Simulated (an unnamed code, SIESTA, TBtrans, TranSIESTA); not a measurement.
# Transport through 1 layer of Ag in Li(110), on the host's in-plane sites

Aim: how much does the transmission of 1 layer of Ag in Li(110), on the host's in-plane sites hang on the level of theory? The current runs along the third cell vector; the first and last atoms are layers of the leads.

Calculated with SIESTA 5.4.2, TranSIESTA 5.4.2, TBtrans 5.4.2 and the unnamed code; PBE, numerical atomic orbitals (DZP), PseudoDojo norm-conserving files converted to PSML; other levels are named step by step, in the first sound run; inputs show where later runs differ.

Most raw output is cut from this account.

### 1. Set-up

The cell holds 14 atoms: 13 Li and 1 Ag. Cell: a = 3.440 Å, b = 2.979 Å, c = 33.757 Å, α = 90.0°, β = 90.0°, γ = 54.7°. Regions: left electrode layer, 4 atoms (4 Li); scattering region, 6 atoms (5 Li and 1 Ag); right electrode layer, 4 atoms (4 Li). The structure's axis is c.

As a file:

```xyz
14
Lattice="3.4400 0.0000 0.0000 1.7200 2.4324 0.0000 0.0000 0.0000 33.7572" Properties=species:S:1:pos:R:3 pbc="T T T"
Li    0.0000    0.0000    1.2162
Li    1.7200    0.0000    3.6487
Li    0.0000    0.0000    6.0811
Li    1.7200    0.0000    8.5136
Li    0.0000    0.0000   10.9460
Li    1.7200    0.0000   13.3785
Ag    0.0000    0.0000   15.6624
Li    1.7200    0.0000   17.9463
Li    0.0000    0.0000   20.3788
Li    1.7200    0.0000   22.8112
Li    0.0000    0.0000   25.2437
Li    1.7200    0.0000   27.6761
Li    0.0000    0.0000   30.1086
Li    1.7200    0.0000   32.5410
```

### 2. Bulk run of the lead

First the electrode alone: a periodic run of one principal layer, saved for the self-energies. Its Fermi level is the reference for all that follows.

ELEC.fdf

```
SystemLabel ELEC
NumberOfAtoms 4
NumberOfSpecies 2
%block ChemicalSpeciesLabel
  1 3 Li
  2 47 Ag
%endblock ChemicalSpeciesLabel
LatticeConstant 1.0 Ang
%block LatticeVectors
  3.440000 0.000000 0.000000
  1.720000 2.432447 0.000000
  0.000000 0.000000 9.729789
%endblock LatticeVectors
AtomicCoordinatesFormat Ang
%block AtomicCoordinatesAndAtomicSpecies
  0.000000 0.000000 1.216224 1
  1.720000 0.000000 3.648671 1
  0.000000 0.000000 6.081118 1
  1.720000 0.000000 8.513566 1
%endblock AtomicCoordinatesAndAtomicSpecies
XC.Functional GGA
XC.Authors PBE
PAO.BasisSize DZP
PAO.EnergyShift 0.01 Ry
PAO.SplitNorm 0.15
Mesh.Cutoff 300 Ry
ElectronicTemperature 300 K
Spin non-polarized
MaxSCFIterations 200
SCF.MustConverge true
SCF.DM.Tolerance 0.0001
SCF.H.Tolerance 0.001 eV
SCF.Mixer.Method Pulay
SCF.Mixer.Weight 0.05
SCF.Mixer.History 10
WriteMullikenPop 1
PAO.Polarization.NonPerturbative true
%block kgrid.MonkhorstPack
  8 0 0 0.0
  0 10 0 0.0
  0 0 10 0.0
%endblock kgrid.MonkhorstPack
Diag.ParallelOverK true
TS.HS.Save true
TS.DE.Save true
```

The run is started by

```bash
OMP_NUM_THREADS=1 mpirun -n 4 siesta ELEC.fdf > dzp.lead.out
```

Numbers from this step:

```
free energy                                    : -783.4284 eV
Fermi energy                                   : -6.064 eV
orbitals                                       : 24
largest coupling past the next principal layer : 0 eV
```

SIESTA lists orbital radii in bohr. The longest on the lead's atoms, 8.99 bohr, is 4.76 Å, so two such orbitals overlap up to 9.51 Å; the nearest atoms of layers two apart are 12.28 Å apart. The projectors of the pseudopotentials let the Hamiltonian reach a little farther than the overlap.

A principal layer may touch only the next one. The stored Hamiltonian has no element past the next layer.

### 3. The junction at zero bias, case PBE, DZP

This step: PBE, numerical atomic orbitals (DZP), PseudoDojo norm-conserving files converted to PSML; open system by non-equilibrium Green functions (TranSIESTA 5.4.2).

Now the junction itself. A periodic cycle gives a start, then the density is found from Green functions with open boundaries, summed on a complex contour that starts below the deepest valence shell.

DEV.fdf

```
SystemLabel DEV
NumberOfAtoms 14
NumberOfSpecies 2
%block ChemicalSpeciesLabel
  1 3 Li
  2 47 Ag
%endblock ChemicalSpeciesLabel
LatticeConstant 1.0 Ang
%block LatticeVectors
  3.440000 0.000000 0.000000
  1.720000 2.432447 0.000000
  0.000000 0.000000 33.757231
%endblock LatticeVectors
AtomicCoordinatesFormat Ang
%block AtomicCoordinatesAndAtomicSpecies
  0.000000 0.000000 1.216224 1
  1.720000 0.000000 3.648671 1
  0.000000 0.000000 6.081118 1
  1.720000 0.000000 8.513566 1
  0.000000 0.000000 10.946013 1
  1.720000 0.000000 13.378460 1
  0.000000 0.000000 15.662392 2
  1.720000 0.000000 17.946323 1
  0.000000 0.000000 20.378771 1
  1.720000 0.000000 22.811218 1
  0.000000 0.000000 25.243665 1
  1.720000 0.000000 27.676113 1
  0.000000 0.000000 30.108560 1
  1.720000 0.000000 32.541007 1
%endblock AtomicCoordinatesAndAtomicSpecies
XC.Functional GGA
XC.Authors PBE
PAO.BasisSize DZP
PAO.EnergyShift 0.01 Ry
PAO.SplitNorm 0.15
Mesh.Cutoff 300 Ry
ElectronicTemperature 300 K
Spin non-polarized
MaxSCFIterations 200
SCF.MustConverge true
SCF.DM.Tolerance 0.002
SCF.H.Tolerance 0.03 eV
TS.SCF.DM.Tolerance 0.0001
TS.SCF.H.Tolerance 2.205e-04 Ry
SCF.Mixer.Method Pulay
SCF.Mixer.Weight 0.05
SCF.Mixer.History 10
WriteMullikenPop 1
PAO.Polarization.NonPerturbative true
%block kgrid.MonkhorstPack
  8 0 0 0.0
  0 10 0 0.0
  0 0 2 0.0
%endblock kgrid.MonkhorstPack
%block TS.Elecs
  Left
  Right
%endblock TS.Elecs
%block TS.Elec.Left
  HS ELEC.TSHS
  DM-init bulk
  chemical-potential Left
  semi-inf-direction -A3
  electrode-position 1
  bulk true
  Eta 0.0001 eV
  Out-of-core true
  tbt.Out-of-core false
%endblock TS.Elec.Left
%block TS.Elec.Right
  HS ELEC.TSHS
  DM-init bulk
  chemical-potential Right
  semi-inf-direction +A3
  electrode-position end -1
  bulk true
  Eta 0.0001 eV
  Out-of-core true
  tbt.Out-of-core false
%endblock TS.Elec.Right
%block TS.ChemPots
  Left
  Right
%endblock TS.ChemPots
%block TS.ChemPot.Left
  mu V/2
  contour.eq
    begin
      C-Left
      T-Left
    end
%endblock TS.ChemPot.Left
%block TS.Contour.C-Left
  part circle
  from -110.0 eV + V/2 to -10 kT + V/2
  points 40
  method g-legendre
%endblock TS.Contour.C-Left
%block TS.Contour.T-Left
  part tail
  from prev to inf
  points 10
  method g-fermi
%endblock TS.Contour.T-Left
%block TS.ChemPot.Right
  mu -V/2
  contour.eq
    begin
      C-Right
      T-Right
    end
%endblock TS.ChemPot.Right
%block TS.Contour.C-Right
  part circle
  from -110.0 eV - V/2 to -10 kT - V/2
  points 40
  method g-legendre
%endblock TS.Contour.C-Right
%block TS.Contour.T-Right
  part tail
  from prev to inf
  points 10
  method g-fermi
%endblock TS.Contour.T-Right
TS.Elecs.Neglect.Principal true
TS.Contours.Eq.Pole 2.5 eV
%block TS.Contours.nEq
  neq
%endblock TS.Contours.nEq
%block TS.Contour.nEq.neq
  part line
  from -|V|/2 - 5 kT to |V|/2 + 5 kT
  delta 0.02 eV
  method mid-rule
%endblock TS.Contour.nEq.neq
Diag.ParallelOverK true
SaveElectrostaticPotential true
DM.UseSaveDM true
SolutionMethod transiesta
TS.Voltage 0 eV
TS.SCF.dQ.Converge false
TS.Contours.nEq.Eta 0.005 eV
```

The run is started by

```bash
OMP_NUM_THREADS=1 mpirun -n 4 siesta DEV.fdf > dzp.scf0.out
```

This step gave:

- orbitals: 97
- excess charge of the open region: -3.52e-4 e

The open region is not held to a fixed charge; it ends 3.5e-4 electron under neutrality, which is small.

### 4. Transmission at zero bias, case PBE, DZP

This step: PBE, numerical atomic orbitals (DZP), PseudoDojo norm-conserving files converted to PSML; open system by non-equilibrium Green functions (TBtrans 5.4.2).

With the Hamiltonian fixed, the transmission follows on an energy grid along the real axis; no further self-consistency is needed.

TBT.fdf

```
TS.Voltage 0 eV
%block TBT.k
  14 0 0 0.0
  0 18 0 0.0
  0 0 1 0.0
%endblock TBT.k
%block TBT.Contour.line
  from -1.02 eV to 1.02 eV
  delta 0.04 eV
  method mid-rule
%endblock TBT.Contour.line
TBT.T.Bulk true
TBT.DOS.Gf true
TBT.T.Eig 0
TBT.Elecs.Eta 0.0001 eV
%include DEV.fdf
```

The run is started by

```bash
OMP_NUM_THREADS=1 mpirun -n 4 tbtrans TBT.fdf > dzp.tbt0.out
```

This step gave:

| Quantity | Value |
| --- | --- |
| transmission at the Fermi level | 0.7010 |
| open channels of the lead | 0.8606 |
| conductance | 0.6991 G₀ |
| conductance per area | 6.47e14 S/m² |
| thermopower | -3.065 μV/K |

One spin. The transmission by energy, zero at the Fermi level:

energy (eV), transmission and a bar from the least value:
```
   -1.000      0.411 
   -0.920      0.435 ##
   -0.880      0.445 ###
   -0.800      0.467 #####
   -0.720      0.490 #######
   -0.640      0.509 ########
   -0.600      0.517 #########
   -0.520      0.530 ##########
   -0.440      0.551 ############
   -0.360      0.575 ##############
   -0.320      0.589 ###############
   -0.240      0.620 ##################
   -0.160      0.646 ####################
   -0.120      0.657 #####################
   -0.040      0.688 ########################
    0.000      0.701 #########################
    0.040      0.711 ##########################
    0.120      0.727 ###########################
    0.160      0.734 ###########################
    0.240      0.747 #############################
    0.320      0.750 #############################
    0.360      0.749 #############################
    0.400      0.764 ##############################
    0.440      0.756 #############################
    0.520      0.743 ############################
    0.600      0.710 #########################
    0.640      0.708 #########################
    0.720      0.709 #########################
    0.800      0.700 #########################
    0.880      0.679 #######################
    0.920      0.666 ######################
    1.000      0.638 ###################
```

At the mean Fermi level; k in fractions of b1, b2. Transmission by k, the first 40 of 128 rows:

```csv
k1,k2,weight,t
-0.4286,1.04e-17,0.007937,0.9563
-0.3571,1.01e-18,0.007937,0.9301
-0.2857,-5.74e-18,0.007937,0.9015
-0.2143,5.19e-18,0.007937,0.8866
-0.1429,-2.87e-18,0.007937,0.9026
-0.07143,-1.43e-18,0.007937,0.9322
0,0,0.003968,0.9452
0.5,-1.98e-17,0.003968,1.393
-0.4286,0.05556,0.007937,0.9508
-0.3571,0.05556,0.007937,0.9287
-0.2857,0.05556,0.007937,0.9034
-0.2143,0.05556,0.007937,0.8802
-0.1429,0.05556,0.007937,0.8805
-0.07143,0.05556,0.007937,0.9065
0,0.05556,0.007937,0.9321
0.07143,0.05556,0.007937,0.9357
0.1429,0.05556,0.007937,0.9143
0.2143,0.05556,0.007937,0.887
0.2857,0.05556,0.007937,0.8867
0.3571,0.05556,0.007937,0.9125
0.4286,0.05556,0.007937,0.9388
0.5,0.05556,0.007937,0.9482
-0.4286,0.1111,0.007937,9.77e-9
-0.3571,0.1111,0.007937,0.9026
-0.2857,0.1111,0.007937,0.8829
-0.2143,0.1111,0.007937,0.8627
-0.1429,0.1111,0.007937,0.8512
-0.07143,0.1111,0.007937,0.8662
0,0.1111,0.007937,0.8963
0.07143,0.1111,0.007937,0.9156
0.1429,0.1111,0.007937,0.9108
0.2143,0.1111,0.007937,0.886
0.2857,0.1111,0.007937,0.8741
0.3571,0.1111,0.007937,0.8874
0.4286,0.1111,0.007937,0.9077
0.5,0.1111,0.007937,0.919
-0.4286,0.1667,0.007937,0.6101
-0.3571,0.1667,0.007937,0.7771
-0.2857,0.1667,0.007937,0.8308
-0.2143,0.1667,0.007937,0.8203
```

Mulliken DOS an atom, one spin over height of the atomic layer and energy from the Fermi level.

Values in states/eV, 22 rows by 6 columns, each cell a mean:
```
0.17 0.14 0.08 0.13 0.20 0.17
0.21 0.17 0.10 0.16 0.25 0.23
0.21 0.16 0.10 0.16 0.25 0.23
0.20 0.16 0.10 0.16 0.24 0.21
0.18 0.17 0.11 0.16 0.22 0.19
0.46 0.38 0.56 0.38 0.53 0.36
0.25 0.23 0.15 0.22 0.29 0.25
0.23 0.20 0.14 0.20 0.26 0.22
0.22 0.18 0.12 0.17 0.26 0.21
0.21 0.17 0.11 0.17 0.25 0.21
0.19 0.17 0.11 0.17 0.23 0.20
0.18 0.16 0.11 0.16 0.22 0.20
0.18 0.14 0.10 0.14 0.21 0.19
0.17 0.13 0.09 0.14 0.20 0.19
0.16 0.12 0.09 0.13 0.19 0.17
0.15 0.12 0.08 0.12 0.18 0.15
0.15 0.11 0.07 0.11 0.17 0.13
0.15 0.11 0.07 0.11 0.18 0.14
0.16 0.11 0.07 0.11 0.19 0.16
0.16 0.11 0.07 0.11 0.18 0.17
0.15 0.10 0.07 0.11 0.18 0.16
0.15 0.10 0.06 0.11 0.17 0.16
```
Columns: height of the atomic layer (Å) from 10.9 to 22.8; rows upwards: energy from the Fermi level (eV) from -1 to 1.

One spin. Open channels of the lead against energy, zero at the Fermi level:

| energy (eV) | open channels of the lead |
| --- | --- |
| -1.000 | 0.638 |
| -0.920 | 0.639 |
| -0.880 | 0.639 |
| -0.800 | 0.678 |
| -0.720 | 0.686 |
| -0.640 | 0.686 |
| -0.600 | 0.686 |
| -0.520 | 0.686 |
| -0.440 | 0.718 |
| -0.360 | 0.757 |
| -0.320 | 0.773 |
| -0.240 | 0.805 |
| -0.160 | 0.821 |
| -0.120 | 0.821 |
| -0.040 | 0.861 |
| 0.000 | 0.861 |
| 0.040 | 0.869 |
| 0.120 | 0.876 |
| 0.160 | 0.884 |
| 0.240 | 0.892 |
| 0.320 | 0.900 |
| 0.360 | 0.916 |
| 0.440 | 0.908 |
| 0.520 | 0.916 |
| 0.600 | 0.845 |
| 0.640 | 0.853 |
| 0.720 | 0.861 |
| 0.800 | 0.845 |
| 0.880 | 0.829 |
| 0.920 | 0.805 |
| 1.000 | 0.750 |

One spin; device region. The density of states, device by energy, zero at the Fermi level; read off at these points:

| energy (eV) | density of states, device (states/eV) |
| --- | --- |
| -1.000 | 0.732 |
| -0.960 | 0.758 |
| -0.880 | 0.749 |
| -0.840 | 0.774 |
| -0.800 | 0.793 |
| -0.720 | 0.803 |
| -0.680 | 0.792 |
| -0.640 | 0.776 |
| -0.560 | 0.744 |
| -0.520 | 0.735 |
| -0.440 | 0.786 |
| -0.400 | 0.796 |
| -0.360 | 0.837 |
| -0.280 | 0.900 |
| -0.240 | 0.928 |
| -0.200 | 0.941 |
| -0.120 | 0.951 |
| -0.080 | 1.00 |
| -0.040 | 1.06 |
| 0.000 | 1.06 |
| 0.040 | 1.07 |
| 0.080 | 1.06 |
| 0.120 | 1.08 |
| 0.200 | 1.17 |
| 0.240 | 1.16 |
| 0.280 | 1.14 |
| 0.360 | 1.40 |
| 0.400 | 1.41 |
| 0.440 | 1.34 |
| 0.520 | 4.30 |
| 0.560 | 1.12 |
| 0.640 | 1.02 |
| 0.680 | 1.06 |
| 0.720 | 1.10 |
| 0.800 | 1.12 |
| 0.840 | 1.17 |
| 0.880 | 1.09 |
| 0.960 | 0.870 |
| 1.000 | 0.846 |

The conductance is 0.699 G0. By hand: With G0 = 2e²/h = 77.48 µS, G = 0.699 × 77.48 µS = 54.2 µS, a resistance of 18.5 kΩ a cell. Mott's formula S = −(π²k²T/3e) d ln T/dE has the factor 7.33 µV/K × eV at 300 K; T(−0.05 eV) = 0.6839 and T(+0.05 eV) = 0.7133 give a slope of 0.421 per eV and S ≈ -3.08 µV/K, against -3.06 from the full integral. Per area that is a resistance of 0.00154 Ω µm², or 0.290 fΩ m² once the contact resistance of the lead's 0.8607 channels (thermal mean) is taken off.

### 5. The same cell by plane waves

This step: PBE, plane waves with PAW; transmission by layers (unnamed code).

Plane waves have no basis tied to the atoms, so this run checks the orbital bases from outside. It uses PAW potentials and a periodic cell whose end atoms stand for the leads. Level: PBE, plane waves with PAW; transmission by layers.

input.yaml

```yaml
crystal:
  lattice:
    - [3.44, 0.0, 0.0]
    - [1.72, 2.4324473273, 0.0]
    - [0.0, 0.0, 33.7572308567]
  atoms:
    - { symbol: Li, position: [0.0, 0.0, 0.0360285377] }
    - { symbol: Li, position: [0.5, 0.0, 0.108085613] }
    - { symbol: Li, position: [0.0, 0.0, 0.1801426884] }
    - { symbol: Li, position: [0.5, 0.0, 0.2521997637] }
    - { symbol: Li, position: [0.0, 0.0, 0.3242568391] }
    - { symbol: Li, position: [0.5, 0.0, 0.3963139144] }
    - { symbol: Ag, position: [0.0, 0.0, 0.4639714623] }
    - { symbol: Li, position: [0.5, 0.0, 0.5316290103] }
    - { symbol: Li, position: [0.0, 0.0, 0.6036860856] }
    - { symbol: Li, position: [0.5, 0.0, 0.6757431609] }
    - { symbol: Li, position: [0.0, 0.0, 0.7478002363] }
    - { symbol: Li, position: [0.5, 0.0, 0.8198573116] }
    - { symbol: Li, position: [0.0, 0.0, 0.891914387] }
    - { symbol: Li, position: [0.5, 0.0, 0.9639714623] }
kpoints:
  mp_grid: { grid: [8, 10, 1] }
hamiltonian:
  xc: pbe
scf:
  occupations: { method: fermi_dirac, width: 0.05 }
output:
  transmission: { leads: [[0, 2]], e_range: [-1.0, 1.0], de: 0.04, kmesh: [14, 18] }
  write_potential: true
  write_density: true
  volumetric_format: npy
```

The run is started by

```bash
dft run input.yaml --threads 4 --pin off --max-ram 14336MiB --backend cpu --events-out ev --progress --plain --runs-dir out
```

Elapsed: 2.3 min, on 4 threads; peak memory 0.85 GiB.

This step gave:

```yaml
free_energy: -10251.7784 eV
transmission_at_the_fermi_level: 0.6874
```

One spin. Table of transmission by energy, zero at the Fermi level:

```csv
energy (eV),transmission
-1.000,0.391
-0.920,0.414
-0.800,0.446
-0.720,0.469
-0.600,0.493
-0.520,0.515
-0.440,0.532
-0.320,0.573
-0.240,0.605
-0.160,0.632
-0.040,0.671
0.000,0.687
0.040,0.699
0.160,0.717
0.240,0.725
0.320,0.729
0.400,0.755
0.440,0.736
0.520,0.729
0.600,0.707
0.720,0.703
0.800,0.697
0.920,0.658
1.000,0.636
```

One spin. Open channels of the lead against energy, zero at the Fermi level:

| energy (eV) | open channels of the lead |
| --- | --- |
| -1.000 | 0.607 |
| -0.920 | 0.639 |
| -0.880 | 0.639 |
| -0.800 | 0.663 |
| -0.720 | 0.687 |
| -0.640 | 0.687 |
| -0.600 | 0.679 |
| -0.520 | 0.687 |
| -0.440 | 0.718 |
| -0.360 | 0.766 |
| -0.320 | 0.774 |
| -0.240 | 0.806 |
| -0.160 | 0.821 |
| -0.120 | 0.821 |
| -0.040 | 0.861 |
| 0.000 | 0.861 |
| 0.040 | 0.869 |
| 0.120 | 0.877 |
| 0.160 | 0.885 |
| 0.240 | 0.877 |
| 0.320 | 0.877 |
| 0.360 | 0.885 |
| 0.440 | 0.893 |
| 0.520 | 0.901 |
| 0.600 | 0.845 |
| 0.640 | 0.845 |
| 0.720 | 0.853 |
| 0.800 | 0.845 |
| 0.880 | 0.813 |
| 0.920 | 0.790 |
| 1.000 | 0.75 |

The transmission at the Fermi level is 0.687.

The transmission at the Fermi level comes to 0.687.

### 6. The junction at zero bias, case basis SZP

This step: PBE, numerical atomic orbitals (SZP), PseudoDojo norm-conserving files converted to PSML; open system by non-equilibrium Green functions (TranSIESTA 5.4.2).

Changed here: basis SZP. A smaller basis is cheaper as a rule and a larger one more complete; the conductance shows what that is worth. The electrode was run again at this level first.

DEV.fdf: that of step 3 with these lines changed.

```diff
@@ -32,3 +32,3 @@
 XC.Authors PBE
-PAO.BasisSize DZP
+PAO.BasisSize SZP
 PAO.EnergyShift 0.01 Ry
```

The run is started by

```bash
OMP_NUM_THREADS=1 mpirun -n 4 siesta DEV.fdf > szp.scf0.out
```

The open region is not held to a fixed charge; it ends 5.4e-4 electron over neutrality, which is small.

### 7. Transmission at zero bias, case basis SZP

This step: PBE, numerical atomic orbitals (SZP), PseudoDojo norm-conserving files converted to PSML; open system by non-equilibrium Green functions (TBtrans 5.4.2).

TBT.fdf is that of step 4.

The run is started by

```bash
OMP_NUM_THREADS=1 mpirun -n 4 tbtrans TBT.fdf > szp.tbt0.out
```

One spin. Table of transmission by energy, zero at the Fermi level:

| energy (eV) | transmission |
| --- | --- |
| -1.000 | 0.408 |
| -0.960 | 0.421 |
| -0.880 | 0.441 |
| -0.840 | 0.452 |
| -0.800 | 0.463 |
| -0.720 | 0.486 |
| -0.680 | 0.496 |
| -0.640 | 0.505 |
| -0.560 | 0.520 |
| -0.520 | 0.527 |
| -0.440 | 0.547 |
| -0.400 | 0.560 |
| -0.360 | 0.574 |
| -0.280 | 0.605 |
| -0.240 | 0.620 |
| -0.200 | 0.633 |
| -0.120 | 0.659 |
| -0.080 | 0.670 |
| -0.040 | 0.687 |
| 0.000 | 0.700 |
| 0.040 | 0.710 |
| 0.080 | 0.718 |
| 0.120 | 0.726 |
| 0.200 | 0.741 |
| 0.240 | 0.743 |
| 0.280 | 0.735 |
| 0.360 | 0.743 |
| 0.400 | 0.760 |
| 0.440 | 0.746 |
| 0.520 | 0.738 |
| 0.560 | 0.711 |
| 0.640 | 0.707 |
| 0.680 | 0.709 |
| 0.720 | 0.708 |
| 0.800 | 0.695 |
| 0.840 | 0.689 |
| 0.880 | 0.674 |
| 0.960 | 0.640 |
| 1.000 | 0.635 |

The conductance is 0.698 G0, within 0.5 % of that of the case PBE, DZP. Per area that is a resistance of 0.00155 Ω µm², or 0.296 fΩ m² once the contact resistance of the lead's 0.8630 channels (thermal mean) is taken off.

### 8. The junction at zero bias

This step: LDA, numerical atomic orbitals (DZP), PseudoDojo norm-conserving files converted to PSML; open system by non-equilibrium Green functions (TranSIESTA 5.4.2).

Changed here: functional LDA. The functional moves the levels of the channel against the Fermi level. The electrode was run again at this level first.

DEV.fdf: that of step 6 with these lines changed.

```diff
@@ -30,5 +30,5 @@
 %endblock AtomicCoordinatesAndAtomicSpecies
-XC.Functional GGA
-XC.Authors PBE
-PAO.BasisSize SZP
+XC.Functional LDA
+XC.Authors PW92
+PAO.BasisSize DZP
 PAO.EnergyShift 0.01 Ry
```

The run is started by

```bash
OMP_NUM_THREADS=1 mpirun -n 4 siesta DEV.fdf > lda.scf0.out
```

The cycle did not settle within its cap; gentler mixing or a higher electronic temperature are the usual first tries.

### 9. Self-consistent junction, 0 V, case energy shift 0.02 Ry

This step: PBE, numerical atomic orbitals (DZP), PseudoDojo norm-conserving files converted to PSML; open system by non-equilibrium Green functions (TranSIESTA 5.4.2).

Changed here: energy shift 0.02 Ry. The energy shift sets how far the orbitals reach: a smaller one gives longer tails, which matter for tunnelling. The electrode was run again at this level first.

DEV.fdf: that of step 8 with these lines changed.

```diff
@@ -30,6 +30,6 @@
 %endblock AtomicCoordinatesAndAtomicSpecies
-XC.Functional LDA
-XC.Authors PW92
+XC.Functional GGA
+XC.Authors PBE
 PAO.BasisSize DZP
-PAO.EnergyShift 0.01 Ry
+PAO.EnergyShift 0.02 Ry
 PAO.SplitNorm 0.15
```

The run is started by

```bash
OMP_NUM_THREADS=1 mpirun -n 4 siesta DEV.fdf > short.scf0.out
```

The open region is not held to a fixed charge; it ends 5.1e-4 electron over neutrality, which is small.

(Part 1 of 2 ends here.)

[Logs are printed without paths, hosts, clocks, repeated set-up lines and the standing remarks that a program may print on its own settings, such as how far it seeks lower states.]

[Hosts, paths, dates, database ids (printed as entryN), source tags and the programs' standing remarks are cut or masked in the printed files.]
